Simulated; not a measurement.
# Stack of F-AlN-H chair under W2COS MXene, unshifted in a perpendicular field

What dipole does a perpendicular field induce in the stack of F-AlN-H chair under W2COS MXene, unshifted? A positive field points along +c.

Program: an electronic-structure code. Level of theory: plane-wave DFT, PBE-D3(BJ), built-in PAW, in the first sound run; inputs show where later runs differ. Results are calculated unless marked as measured.

**1. The starting structure**

The cell holds 9 atoms: 1 H, 1 N, 1 Al, 1 F, 1 S, 2 W, 1 C and 1 O. Cell: a = 3.147 Å, b = 3.147 Å, c = 54.207 Å, α = 90.0°, β = 90.0°, γ = 120.0°. Regions: layer 1: F-AlN-H chair, 4 atoms (1 H, 1 N, 1 Al and 1 F); layer 2: W2COS MXene, 5 atoms (1 S, 2 W, 1 C and 1 O). Vacuum lies along c.

**2. Relaxation**

The starting cell is a guess, so the in-plane lattice and the atoms are relaxed first, with the slab cut off from its images along the normal.

File input.yaml:

```yaml
crystal:
  lattice:
    - [3.146704, 0.0, 0.0]
    - [-1.573352, 2.7251256022, 0.0]
    - [0.0, 0.0, 54.2072382421]
  atoms:
    - { symbol: H, position: [0.6666666667, 0.3333333333, 0.3929364544] }
    - { symbol: "N", position: [0.6666666667, 0.3333333333, 0.4117531297] }
    - { symbol: Al, position: [0.3333333333, 0.6666666667, 0.4235596711] }
    - { symbol: F, position: [0.3333333333, 0.6666666667, 0.4563966142] }
    - { symbol: S, position: [0.3333333333, 0.6666666667, 0.5089726187] }
    - { symbol: W, position: [0.6666666667, 0.3333333333, 0.5411055916] }
    - { symbol: C, position: [0.0, 0.0, 0.5638553714] }
    - { symbol: W, position: [0.3333333333, 0.6666666667, 0.5866051511] }
    - { symbol: O, position: [0.6666666667, 0.3333333333, 0.6070635456] }
  periodic: [true, true, false]
kpoints:
  mp_grid: { grid: [12, 12, 1] }
hamiltonian:
  xc: pbe
  dispersion: d3bj
scf:
  occupations: { method: fermi_dirac, width: 0.05 }
  convergence: { dr2_threshold: 1.0e-09 }
relax:
  f_tol: 0.004
  max_steps: 90
  cell: {}
output:
  write_potential: true
  write_density: true
  volumetric_format: npy
```

On the command line:

```bash
$ dft run input.yaml --threads 4 --pin off --max-ram 6144MiB --backend cpu --events-out ev --progress --plain --runs-dir out
```

Numbers of over 12 decimals in the logs are rounded to 6 here.

The log of the run:

```text
Warning: relax.cell: scf.convergence.dr2_threshold = 1e-9 eV is looser than the 1.92772015566e-10 eV advised for a relaxation that steers and ends on the stress (1e-10 eV for each atom of the cell: 9, times the square of relax.cell.stress_2d_tol = 0.05 N/m over 21.6 Å (the atoms' height at the walk's start and 5 Å past either face), 2.314e-2 GPa, over a crystal's default 0.05). What an SCF threshold leaves in a stress goes as its square root, and in the free energy as the threshold itself, and one threshold admits the most on a small cell: [figures from the program's tests cut] Set scf.convergence.dr2_threshold to 1.92772015566e-10 eV or tighter. [rest of the remark cut]
Engine: dft, x86_64-unknown-linux-gnu
Pseudopotentials: kind: paw
Pseudopotential: H, paw, valence charge 1, recommended cutoff 420 eV (normal), H.paw
Pseudopotential: N, paw, valence charge 5, recommended cutoff 420 eV (normal), N.paw
Pseudopotential: Al, paw, valence charge 3, recommended cutoff 420 eV (normal), Al.paw
Pseudopotential: F, paw, valence charge 7, recommended cutoff 420 eV (normal), F.paw
Pseudopotential: S, paw, valence charge 6, recommended cutoff 420 eV (normal), S.paw
Pseudopotential: W, paw, valence charge 14, recommended cutoff 420 eV (normal), W.paw
Pseudopotential: C, paw, valence charge 4, recommended cutoff 420 eV (normal), C.paw
Pseudopotential: O, paw, valence charge 6, recommended cutoff 420 eV (normal), O.paw
Functional definition: PBE
  parameter kappa = 0.804
  parameter beta = 0.066725
  exchange = pbe_x(kappa = kappa, mu = beta*pi^2/3)
  correlation = pbe_c(beta = beta)
Crystal: 9 atoms, lattice volume = 464.836 Å³
Basis set: ecut = 420 eV, 9001 PW (Γ), exchange–correlation on 48×48×750 points (8 copies of the dense FFT grid, shifted against one another)
Bands: 39, of which v1, the nominal top of the filled ones, is band 30 counted from 1 (29 counted from 0)
Symmetry: 6 space group operations
Space group: P3m1 (ITA 156), of the structure as read, at distance tolerance 7.7e-5 Å
k-points: 19 of 144 (time reversal used)
Non-local potential: H, projectors of the file, l = 0: 2, l = 1: 1
Non-local potential: N, projectors of the file, l = 0: 2, l = 1: 2, l = 2: 1
Non-local potential: Al, projectors of the file, l = 0: 2, l = 1: 2, l = 2: 1
Non-local potential: F, projectors of the file, l = 0: 2, l = 1: 2, l = 2: 1
Non-local potential: S, projectors of the file, l = 0: 2, l = 1: 2, l = 2: 2
Non-local potential: W, projectors of the file, l = 0: 3, l = 1: 2, l = 2: 2, l = 3: 1
Non-local potential: C, projectors of the file, l = 0: 2, l = 1: 2, l = 2: 1
Non-local potential: O, projectors of the file, l = 0: 2, l = 1: 2, l = 2: 1
PAW form: soft (Blöchl's): semilocal exchange-correlation on the pseudo side does not see the compensation charge
PAW one-centre angular grid: H, 110 points (default); XC on 64 Gauss nodes
PAW one-centre angular grid: N, 110 points (default); XC on 64 Gauss nodes
PAW one-centre angular grid: Al, 110 points (default); XC on 64 Gauss nodes
PAW one-centre angular grid: F, 110 points (default); XC on 64 Gauss nodes
PAW one-centre angular grid: S, 110 points (default); XC on 64 Gauss nodes
PAW one-centre angular grid: W, 590 points (default); XC on 64 Gauss nodes
PAW one-centre angular grid: C, 110 points (default); XC on 64 Gauss nodes
PAW one-centre angular grid: O, 110 points (default); XC on 64 Gauss nodes
Initial density: superposition of atomic densities (neutral atoms: chi_scale 0, normalization atom), corrected by the library's trained network
Initial wavefunctions: pseudopotential atomic-orbital guess
Functional: x = pbe(κ = 0.804, μ = 0.219515), c = pbe(β = 0.066725)
SCF iter   1: F=—  HF=-24240.945617 eV  |F-HF|=—  |Δ(HF+E_count)|=         —  Δρ=4.54e-3  dr2=1.89e0  ethr=1.77e-3  ⟨swp⟩=19.1  Hψ=5896  notcnv=0  defer=8
preconditioner: auto → LDOS  [metal: Δε(μ)=0.006 eV  Ē_g=9.874 eV  σ=0.050 eV  W_gap=0.03  n_scr=32 (ndim 8)  ℏωp=11.4 eV  f_vac=0.740  D(μ)=2.94/eV (n_scr^D=18)  β→1.0]
SCF iter   2: F=—  HF=-24268.083478 eV  |F-HF|=—  |Δ(HF+E_count)|=    2.71e1  Δρ=6.85e-2  dr2=5.95e3  ethr=1.77e-3  ⟨swp⟩=18.7  Hψ=5695  notcnv=0  defer=55  recentre
SCF iter   3: F=—  HF=-24240.917715 eV  |F-HF|=—  |Δ(HF+E_count)|=    2.72e1  Δρ=2.95e-3  dr2=9.48e-1  ethr=1.77e-3  ⟨swp⟩=8.2  Hψ=2890  notcnv=0  defer=20
SCF iter   4: F=—  HF=-24240.904316 eV  |F-HF|=—  |Δ(HF+E_count)|=   1.34e-2  Δρ=2.58e-3  dr2=8.82e-1  ethr=1.58e-3  ⟨swp⟩=2.5  Hψ=989  notcnv=0  defer=26
SCF iter   5: F=—  HF=-24240.890413 eV  |F-HF|=—  |Δ(HF+E_count)|=   1.39e-2  Δρ=2.52e-3  dr2=7.53e-1  ethr=1.47e-3  ⟨swp⟩=1.8  Hψ=834  notcnv=0  defer=26
SCF iter   6: F=—  HF=-24240.857712 eV  |F-HF|=—  |Δ(HF+E_count)|=   3.27e-2  Δρ=2.41e-3  dr2=1.06e-1  ethr=1.26e-3  ⟨swp⟩=3.2  Hψ=974  notcnv=0  defer=32
SCF iter   7: F=—  HF=-24240.861018 eV  |F-HF|=—  |Δ(HF+E_count)|=   3.31e-3  Δρ=1.57e-3  dr2=6.23e-2  ethr=1.76e-4  ⟨swp⟩=6.8  Hψ=1660  notcnv=0  defer=33
SCF iter   8: F=—  HF=-24240.867890 eV  |F-HF|=—  |Δ(HF+E_count)|=   6.87e-3  Δρ=1.07e-3  dr2=3.19e-1  ethr=1.04e-4  ⟨swp⟩=5.1  Hψ=1389  notcnv=0  defer=31  recentre
SCF iter   9: F=—  HF=-24240.860772 eV  |F-HF|=—  |Δ(HF+E_count)|=   7.12e-3  Δρ=9.48e-4  dr2=4.45e-2  ethr=1.04e-4  ⟨swp⟩=4.2  Hψ=1213  notcnv=0  defer=32
SCF iter  10: F=—  HF=-24240.850433 eV  |F-HF|=—  |Δ(HF+E_count)|=   1.03e-2  Δρ=5.76e-4  dr2=1.30e-2  ethr=7.42e-5  ⟨swp⟩=4.3  Hψ=1237  notcnv=0  defer=34
SCF iter  11: F=—  HF=-24240.848369 eV  |F-HF|=—  |Δ(HF+E_count)|=   2.06e-3  Δρ=3.00e-4  dr2=3.64e-2  ethr=2.17e-5  ⟨swp⟩=4.2  Hψ=1236  notcnv=0  defer=36  recentre
SCF iter  12: F=—  HF=-24240.848451 eV  |F-HF|=—  |Δ(HF+E_count)|=   8.21e-5  Δρ=2.49e-4  dr2=1.70e-2  ethr=2.17e-5  ⟨swp⟩=2.8  Hψ=853  notcnv=0  defer=33
SCF iter  13: F=—  HF=-24240.848403 eV  |F-HF|=—  |Δ(HF+E_count)|=   4.83e-5  Δρ=1.79e-4  dr2=1.36e-2  ethr=2.17e-5  ⟨swp⟩=2.2  Hψ=898  notcnv=0  defer=30
SCF iter  14: F=—  HF=-24240.848168 eV  |F-HF|=—  |Δ(HF+E_count)|=   2.35e-4  Δρ=1.18e-4  dr2=5.95e-3  ethr=2.17e-5  ⟨swp⟩=2.3  Hψ=787  notcnv=0  defer=32
SCF iter  15: F=—  HF=-24240.848016 eV  |F-HF|=—  |Δ(HF+E_count)|=   1.52e-4  Δρ=5.92e-5  dr2=1.13e-3  ethr=9.91e-6  ⟨swp⟩=1.8  Hψ=774  notcnv=0  defer=31
SCF iter  16: F=—  HF=-24240.847988 eV  |F-HF|=—  |Δ(HF+E_count)|=   2.83e-5  Δρ=1.33e-5  dr2=5.81e-6  ethr=1.88e-6  ⟨swp⟩=1.8  Hψ=871  notcnv=0  defer=29
SCF iter  17: F=—  HF=-24240.848093 eV  |F-HF|=—  |Δ(HF+E_count)|=   1.06e-4  Δρ=1.85e-5  dr2=3.00e-6  ethr=9.68e-9  ⟨swp⟩=3.9  Hψ=1683  notcnv=0  defer=30
[...]
preconditioner: auto → LDOS  [metal: Δε(μ)=0.084 eV  Ē_g=9.664 eV  σ=0.050 eV  W_gap=0.37  n_scr=32 (ndim 8)  ℏωp=11.1 eV  f_vac=0.746  D(μ)=1.00/eV (n_scr^D=10)  β→1.0]
SCF iter   2: F=—  HF=-24241.547600 eV  |F-HF|=—  |Δ(HF+E_count)|=   5.32e-4  Δρ=1.62e-5  dr2=1.26e-6  ethr=8.65e-9  ⟨swp⟩=4.1  Hψ=1745  notcnv=0
SCF iter   3: F=—  HF=-24241.547582 eV  |F-HF|=—  |Δ(HF+E_count)|=   1.74e-5  Δρ=9.04e-6  dr2=6.79e-7  ethr=2.10e-9  ⟨swp⟩=3.3  Hψ=1488  notcnv=0
SCF iter   4: F=—  HF=-24241.547571 eV  |F-HF|=—  |Δ(HF+E_count)|=   1.18e-5  Δρ=3.39e-6  dr2=2.71e-7  ethr=1.13e-9  ⟨swp⟩=2.9  Hψ=1239  notcnv=0
SCF iter   5: F=—  HF=-24241.547589 eV  |F-HF|=—  |Δ(HF+E_count)|=   1.88e-5  Δρ=2.01e-6  dr2=2.95e-7  ethr=4.51e-10  ⟨swp⟩=2.2  Hψ=883  notcnv=0
SCF iter   6: F=—  HF=-24241.547597 eV  |F-HF|=—  |Δ(HF+E_count)|=   7.16e-6  Δρ=1.49e-6  dr2=1.55e-7  ethr=4.51e-10  ⟨swp⟩=1.7  Hψ=807  notcnv=0
SCF iter   7: F=—  HF=-24241.547599 eV  |F-HF|=—  |Δ(HF+E_count)|=   2.62e-6  Δρ=9.95e-7  dr2=5.02e-8  ethr=2.59e-10  ⟨swp⟩=1.8  Hψ=867  notcnv=0
SCF iter   8: F=—  HF=-24241.547599 eV  |F-HF|=—  |Δ(HF+E_count)|=   1.09e-7  Δρ=4.81e-7  dr2=4.81e-9  ethr=8.37e-11  ⟨swp⟩=2.0  Hψ=855  notcnv=0
SCF iter   9: F=—  HF=-24241.547600 eV  |F-HF|=—  |Δ(HF+E_count)|=   1.61e-7  Δρ=2.59e-7  dr2=2.07e-9  ethr=8.02e-12  ⟨swp⟩=3.2  Hψ=1147  notcnv=0
SCF iter  10: F=—  HF=-24241.547600 eV  |F-HF|=—  |Δ(HF+E_count)|=   2.47e-8  Δρ=1.22e-7  dr2=1.10e-9  ethr=1.67e-12  ⟨swp⟩=19.5  Hψ=6845  notcnv=0
iter 11 met the thresholds in force, and the SCF goes on: an eigenvalue changes by 2.19 meV, over its tolerance of 1.33 meV (output.eigenvalues, Limitations)
SCF iter  11: F=-24241.547600 eV  HF=-24241.547600 eV  |F-HF|=2.84e-8  |Δ(HF+E_count)|=  4.51e-10  Δρ=1.29e-7  dr2=8.02e-10  ethr=1.67e-12  ⟨swp⟩=12.5  Hψ=5443  notcnv=0
SCF iter  12: F=-24241.547600 eV  HF=-24241.547600 eV  |F-HF|=3.43e-8  |Δ(HF+E_count)|=   7.34e-9  Δρ=1.88e-7  dr2=2.05e-9  ethr=1.34e-12  ⟨swp⟩=2.3  Hψ=966  notcnv=0  recentre
iter 13 met the thresholds in force, and the SCF goes on: an eigenvalue changes by 2.33 meV, over its tolerance of 1.12 meV (output.eigenvalues, Limitations)
SCF iter  13: F=-24241.547600 eV  HF=-24241.547600 eV  |F-HF|=3.32e-8  |Δ(HF+E_count)|=   2.63e-9  Δρ=6.12e-8  dr2=1.21e-10  ethr=1.34e-12  ⟨swp⟩=10.5  Hψ=5547  notcnv=0
Mixer restart at iter 13: flushing history
SCF iter  14: F=-24241.547599 eV  HF=-24241.547600 eV  |F-HF|=1.62e-7  |Δ(HF+E_count)|=   3.66e-8  Δρ=6.56e-7  dr2=1.66e-7  ethr=1.00e-12  ⟨swp⟩=2.3  Hψ=1075  notcnv=0  κ⁻¹=1.0e0(r=1)
SCF iter  15: F=-24241.547600 eV  HF=-24241.547600 eV  |F-HF|=3.54e-9  |Δ(HF+E_count)|=   3.21e-9  Δρ=2.78e-7  dr2=3.69e-9  ethr=1.00e-12  ⟨swp⟩=2.4  Hψ=1076  notcnv=0  κ⁻¹=2.5e-3(r=2)
SCF iter  16: F=-24241.547600 eV  HF=-24241.547600 eV  |F-HF|=1.51e-9  |Δ(HF+E_count)|=  4.00e-11  Δρ=1.72e-7  dr2=1.70e-9  ethr=1.00e-12  ⟨swp⟩=3.1  Hψ=1163  notcnv=0  κ⁻¹=4.1e-4(r=3)
SCF iter  17: F=-24241.547600 eV  HF=-24241.547600 eV  |F-HF|=3.17e-10  |Δ(HF+E_count)|=  3.64e-11  Δρ=5.96e-8  dr2=1.63e-10  ethr=1.00e-12  ⟨swp⟩=14.1  Hψ=6030  notcnv=0
SCF 9 converged in 17 iterations: F = -24241.547600 eV  dr2 = 1.63e-10
relax step   9: F+E_penalty+E_count = -24241.54759955 eV  Δ(F+E_penalty+E_count) = -1.078e-3 eV  max|allowed force component| = 1.515e-3 eV/Å  Δτ_max = 0.0000 Å  P = +0.013 N/m  Ω = 466.424 Å³  fix = [c, alpha, beta]  reactions: c +0.000 N/m  stress off target by 1.27e-2 N/m on what of the cell is left free  SCF on the basis re-selected at this cell (its energy is not comparable with the rows above)  (17 SCF iters)
basis re-selected at this cell: Δ(F+E_penalty+E_count) = -1.078e-3 eV, ΔP = +0.020 N/m vs the last step (what re-selecting the basis moved, of the pressure what is left beyond the Pulay correction that the steps carried, after the strain that the cell walked since its last selection, with what the two solves' SCF thresholds leave and, on support functions, any second-order correction that the steps lacked; it is no m [...]
WARN: The output density's exchange-correlation potential varies sharply where the density is thin. Do not read a vacuum level from v_tot or v_xc, or from such a field of the output density. On a cell that repeats whose density bears no net charge and no dipole along the vacuum's axis use v_es (v_loc + v_h of the components); under efield.dipole_correction with no amplitude use v_es + v_field, which holds any externa [...]
SCF converged after 17 iterations
an eigenvalue changed by more than its tolerance at an iteration that met the thresholds in force, so the SCF went on 2 times, its first undamped step at iteration 13: the last check found none over its tolerance
Free energy (F): -24241.547600 eV
Harris-Foulkes:  -24241.547600 eV  (|F-HF|=3.17e-10)
Internal energy: -24241.538503 eV  (E = F + TS)
E sigma→0 (E₀):  -24241.543051 eV
Entropy (-TS):   -0.009097 eV (-1.011 meV/atom)
Fermi energy:    -3.874199 eV
--- Per-component energies (eV) ---
  E_band       = -1363.858301
  E_kinetic    = 1654.371258
  E_local      = -369766.500726  (includes V_loc(G=0)·N_el)
  E_nonlocal   = 233.419027
  E_hartree    = 183921.153263
  E_xc         = -943.740606
  E_vxc        = -940.803273  (∫ρ·V_xc dr)
  E_paw        = -18778.109643  (= ΣΔE_a)
  E_vpaw       = -386.651032  (= ΣTr[D̂ρ^β])
  E_aug_tail   = 0.003173  (compensation charges beyond the density's cutoff)
  E_ewald      = 179439.773891
  E_disp       = -1.908140  (pairwise vdW)
  E_smearing   = -0.009097  (= −TS)
  E_closure    = -0.000000  (closes the sum)
  Σ components = -24241.547600   (vs F -24241.547600, Δ=0.00e0)
--- Forces (eV/Å), atoms counted from 1 ---
  atom   1  H      0.00000000    -0.00000000     0.00063742
  atom   2  N      0.00000000     0.00000000    -0.00142102
  atom   3  Al     0.00000000    -0.00000000     0.00075085
  atom   4  F     -0.00000000     0.00000000    -0.00010398
  atom   5  S      0.00000000    -0.00000000    -0.00040106
  atom   6  W      0.00000000     0.00000000    -0.00010620
  atom   7  C      0.00000000     0.00000000     0.00150817
  atom   8  W     -0.00000000     0.00000000    -0.00052657
  atom   9  O      0.00000000    -0.00000000    -0.00040335
  max |Σ_I F_I| component: 6.57e-5 eV/Å
--- 2D stress c σ (N/m, compression-positive) ---
        0.012714      -0.000000       0.000000
       -0.000000       0.012714       0.000000
        0.000000       0.000000       0.000000
  P = ½ c Tr σ = 0.0127 N/m
--- Band table (eV; the first three rows and the last of 19) ---
  k-point 0: bands = [... 26 lower, -6.4803, -6.4803, -5.1173, -5.1173, -4.9988, -4.0750, -3.2771, -3.2771, ... 5 higher]
  k-point 1: bands = [... 26 lower, -6.6428, -6.5216, -5.6209, -4.9325, -4.5201, -3.8873, -3.2121, -3.1417, ... 5 higher]
  k-point 2: bands = [... 26 lower, -6.7498, -6.5126, -6.1626, -4.7223, -4.0788, -3.4271, -3.1599, -2.6728, ... 5 higher]
  k-point 18: bands = [... 26 lower, -8.4212, -8.1234, -4.7240, -4.4987, -4.1739, -2.4293, -1.9236, -1.6281, ... 5 higher]
  the weakly bound empty levels are not read free of the cell's end (no_gap_told)
--- Relaxed structure (8 steps of the walk, 8 accepted, 1 SCFs on fresh bases) ---
  F+E_penalty+E_count = -24241.54759955 eV   max|allowed force component| = 1.515e-3 eV/Å   (the final SCF, on the basis selected at the relaxed cell)
  cell:  # Å, volume = 466.4236 Å³
    - [3.152073, 0, 0]
    - [-1.576037, 2.729775, 0]
    - [0, 0, 54.2072382421]
  atoms:
    - { symbol: H, position: [0.666667, 0.333333, 0.393853] }
    - { symbol: N, position: [0.666667, 0.333333, 0.412842] }
    - { symbol: Al, position: [0.333333, 0.666667, 0.424467] }
    - { symbol: F, position: [0.333333, 0.666667, 0.454863] }
    - { symbol: S, position: [0.333333, 0.666667, 0.512385] }
    - { symbol: W, position: [0.666667, 0.333333, 0.542811] }
    - { symbol: C, position: [0, 0, 0.563604] }
    - { symbol: W, position: [0.333333, 0.666667, 0.583392] }
    - { symbol: O, position: [0.666667, 0.333333, 0.604032] }
```

The job ended after 2.9 min (4 threads of Intel Xeon Platinum 8375C at 2.90GHz (Ice Lake), shared host; peak memory 1.2 GiB; 11 min of CPU time).

Relaxation path:

```csv
step,energy less that of the first step (eV),largest force component (eV/Å),volume (Å³)
1,0.0000,2.8685,464.84
2,-0.6157,1.8416,460.65
3,-0.6910,0.3881,466.51
4,-0.6947,0.3161,465.95
5,-0.6987,0.0468,466.27
6,-0.6987,0.0111,466.43
7,-0.6987,0.0042,466.39
8,-0.6987,0.0015,466.42
9*,-0.6998,0.0015,466.42
```

Relaxation steps marked * repeat the geometry before them on a plane-wave basis chosen anew for their cell, so energy and pressure can jump there.

Forces are held to the 6 operations that the run works with; a distortion that breaks them can't arise in this run.

```
cell as run  before  after  change
      a (Å)   3.147  3.152  +0.2 %
      b (Å)   3.147  3.152  +0.2 %
```

The atoms that moved most (Å, along periodic axes as changes of fractional coordinates times the final cell, across vacuum about the mean position):

| atom | dx | dy | dz | length |
| --- | --- | --- | --- | --- |
| S5 | 0.000 | 0.000 | 0.185 | 0.185 |
| W8 | 0.000 | 0.000 | -0.174 | 0.174 |
| O9 | 0.000 | 0.000 | -0.164 | 0.164 |
| W6 | 0.000 | 0.000 | 0.092 | 0.092 |
| F4 | 0.000 | 0.000 | -0.083 | 0.083 |
| N2 | 0.000 | 0.000 | 0.059 | 0.059 |
| H1 | 0.000 | 0.000 | 0.050 | 0.050 |
| Al3 | 0.000 | 0.000 | 0.049 | 0.049 |

Numbers from this step:

- energy at zero smearing: -24241.5431 eV

The lattice constant a goes from 3.147 to 3.152 Å.

(Continued in part 2 of 4.)

[Logs are printed without paths, hosts, clocks, repeated set-up lines and the standing remarks that a program may print on its own settings, such as how far it seeks lower states.]

[Hosts, paths, dates, database ids (printed as entryN), source tags and the programs' standing remarks are cut or masked in the printed files.]

[Maps of the electrostatic potential energy from the program leave out the sawtooth potential of an applied field or a dipole correction, so their vacuum need not be flat; planar profiles and work functions include it.]
